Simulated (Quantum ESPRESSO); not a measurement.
# Changing pseudopotentials: SG15 norm-conserving against GBRV, 14 surfaces

How far does the work function move when only the pseudopotential set and its cutoffs are swapped on fixed atoms, and is the shift the same for all surfaces?

Set-up. Quantum ESPRESSO 7.5 (pw.x, pp.x): slabs at the tabulated lattice constant, outer layers relaxed under PBE by the unnamed code (PAW) or by pw.x, 16 to 19 Å of vacuum, cold smearing of 0.02 Ry, SCF threshold 1e-7 Ry, k-spacings of 0.17 to 0.35 Å⁻¹ (2π included); slabs of magnetic metals were started with moments, and † marks those that keep one. The work function is the vacuum level of the electrostatic potential less the Fermi level. Covered slabs use open boundaries (ESM, bc1). The reference is PBE with GBRV ultrasoft files; atoms and mesh stay.

Results:

```tsv
surface	PBE, GBRV (eV)	PBE, SG15 norm-conserving (eV)	shift (eV)	cutoff (Ry), new and old	CPU time, new over old
Ag(110), 7 layers	4.15	4.13	−0.03	60, 40	2.3
Zr(0001), 6 layers	4.17	4.18	0.00	60, 40	1.4
Nb(100), 5 layers + Au on bridge	4.40	4.38	−0.01	60, 40	3.0
Hf(0001), 6 layers	4.42	4.34	−0.07	60, 40	2.3
Li(100), 5 layers + B on hollow, sunk into the top layer	4.54	4.53	−0.01	60, 40	0.9
Rh(110), 7 layers	4.72	4.71	0.00	60, 40	1.8
Mo(100), 5 layers + Br on hollow	4.73	4.73	−0.01	60, 40	2.9
Cu(111), 5 layers	4.78	4.77	−0.01	60, 40	1.2
W(110), 5 layers	4.83	4.83	+0.01	60, 40	2.6
K(110), 5 layers + Si on longbridge	4.83	4.82	−0.01	60, 40	2.1
Pb(100), 5 layers + Si on bridge	4.86	4.85	−0.01	60, 40	2.8
Ni(100), 7 layers †	4.90	4.89	−0.02	60, 40	1.4
Nb(100), 5 layers + O on bridge	5.00	5.00	0.00	60, 40	2.3
Ir(110), 7 layers	5.00	5.01	+0.01	60, 40	1.9
```

**Reading.** The shift runs from −0.07 eV (Hf(0001), 6 layers) to +0.01 eV (W(110), 5 layers), with a median of −0.01 eV. It is not rigid: the spread is 0.08 eV. 13 of 14 surfaces move by under 0.03 eV. The new level costs 2.2 times the reference's CPU time in the median.

Caveats: Rows were grouped by their PBE work function; over all 45 surfaces run at this level the shift spans −0.07 to +0.03 eV. Runs that ended in another magnetic state than the reference are left out. Levels carry 0.01 to 0.02 eV of SCF slack. CPU times come from shared hosts of several kinds and are rough.

Measured cost of this study's runs, whether or not they are used above, on shared hosts:

| program | run | level | formula | atoms | k-mesh | cutoff | hardware | runs | wall time |
| --- | --- | --- | --- | --- | --- | --- | --- | --- | --- |
| Quantum ESPRESSO's pw.x | SCF | PBE | Ag; Cu | 5 to 7 | 8×8×1 to 12×12×1 | 40 Ry to 60 Ry | 4 MPI ranks of Arm Neoverse N1 | 4 | 99 s to 8.7 min each |
| Quantum ESPRESSO's pp.x | post-processing | PBE | Ag; Cu | 5 to 7 | – | – | 4 MPI ranks of Arm Neoverse N1 | 4 | 0.77 to 1.1 s each |
| Quantum ESPRESSO's pw.x | SCF | PBE | Zr | 6 | 12×12×1 | 40 Ry to 60 Ry | 4 MPI ranks of Intel Xeon Platinum 8488C (Sapphire Rapids) | 2 | 55 to 79 s each |
| Quantum ESPRESSO's pp.x | post-processing | PBE | Zr | 6 | – | – | 4 MPI ranks of Intel Xeon Platinum 8488C (Sapphire Rapids) | 2 | 1.1 to 1.3 s each |
| Quantum ESPRESSO's pw.x | SCF | PBE | Nb5Au; Hf | 6 | 8×8×1 to 12×12×1 | 40 Ry to 60 Ry | 4 MPI ranks of Arm Neoverse V1 | 5 | 1.7 to 12 min each |
| Quantum ESPRESSO's pp.x | post-processing | PBE | Nb5Au; Hf; Ni | 6 to 7 | – | – | 4 MPI ranks of Arm Neoverse V1 | 5 | 0.73 to 1.2 s each |
| Quantum ESPRESSO's pw.x | SCF | PBE | Li5B | 6 | 8×8×1 | 40 Ry to 60 Ry | 2 MPI ranks of Arm Neoverse V2 | 3 | 93 s to 2.4 min each |
| Quantum ESPRESSO's pp.x | post-processing | PBE | Li5B | 6 | – | – | 2 MPI ranks of Arm Neoverse V2 | 1 | 0.88 s |
| Quantum ESPRESSO's pw.x | SCF | PBE | Rh; Ir | 7 | 8×10×1 | 40 Ry to 60 Ry | 8 MPI ranks of Arm Neoverse V2 | 4 | 59 s to 1.8 min each |
| Quantum ESPRESSO's pp.x | post-processing | PBE | Rh; Ir | 7 | – | – | 8 MPI ranks of Arm Neoverse V2 | 4 | 0.69 to 0.83 s each |
| Quantum ESPRESSO's pw.x | SCF | PBE | various | 5 to 6 | 8×8×1 to 10×10×1 | 40 Ry to 60 Ry | 4 MPI ranks of Arm Neoverse V2 | 11 | 64 s to 12 min each |
| Quantum ESPRESSO's pp.x | post-processing | PBE | various | 5 to 6 | – | – | 4 MPI ranks of Arm Neoverse V2 | 5 | 0.67 to 1 s each |
| Quantum ESPRESSO's pw.x | SCF | PBE | K5Si | 6 | 6×6×1 | 40 Ry to 60 Ry | 4 MPI ranks of AMD EPYC 9R14 (Zen 4) | 3 | 2.7 to 5.7 min each |
| Quantum ESPRESSO's pp.x | post-processing | PBE | K5Si | 6 | – | – | 4 MPI ranks of AMD EPYC 9R14 (Zen 4) | 1 | 2.1 s |
| Quantum ESPRESSO's pw.x | SCF | PBE, spin-polarised | Ni | 7 | 12×12×1 | 40 Ry to 60 Ry | 4 MPI ranks of Arm Neoverse V1 | 2 | 4.4 to 6 min each |

Each time is that of one step. Some steps read the files of earlier runs, which need not all be listed here.

[Logs are printed without paths, hosts, clocks, repeated set-up lines and the standing remarks that a program may print on its own settings, such as how far it seeks lower states.]
